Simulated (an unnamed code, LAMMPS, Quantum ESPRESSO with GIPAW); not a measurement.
# What 25Mg NMR sees in a model silicon aluminium oxynitride glass

The model is a silicon aluminium oxynitride glass of 30 atoms, Si9Al2MgO10N8, relaxed by DFT.

| atom | surroundings | further | mean bond (Å) |
| --- | --- | --- | --- |
| Mg12 | Mg[4] | NO3 | 2.098 |

Q: Estimate the NMR parameters of these atoms (PBE; GIPAW shieldings, PAW field gradients).

σ_iso holds no macroscopic shape term. C_Q is for 25Mg.

| atom | σ_iso (ppm) | span (ppm) | C_Q (MHz) | η_Q |
| --- | --- | --- | --- | --- |
| Mg12 | 559.5 | 50.1 | -15.51 | 0.85 |

The shares of structural units belong to this one small cell, cooled at 20 K/ps, and are not those of a real glass; strain and the lack of motion tend to raise C_Q of tetrahedral and modifier sites. The k mesh (2×2×2, shifted) is coarse and was not converged for this cell.

Source: calculation with the unnamed code and Quantum ESPRESSO with GIPAW.

Wall times in the study that this comes from, which may hold more runs than are used here (PBE, MgAl2Si9N8O10, 30 atoms, k-mesh 2×2×2), on shared hosts:

| program | run | cutoff | hardware | wall time |
| --- | --- | --- | --- | --- |
| unnamed code | SCF and fields at the nuclei | 420 eV | 4 threads of Arm Neoverse V1 | 8.8 s |

Each time is that of one step. Some steps read the files of earlier runs, which need not all be listed here.

[Hosts, paths, dates, database ids (printed as entryN), source tags and the programs' standing remarks are cut or masked in the printed files.]

[Where a shifted k mesh is named, it is that of the shielding runs; field gradients and relaxations by the unnamed code can have run on the unshifted mesh.]

[This study's Quantum ESPRESSO runs used a patched development version (8.0dev).]
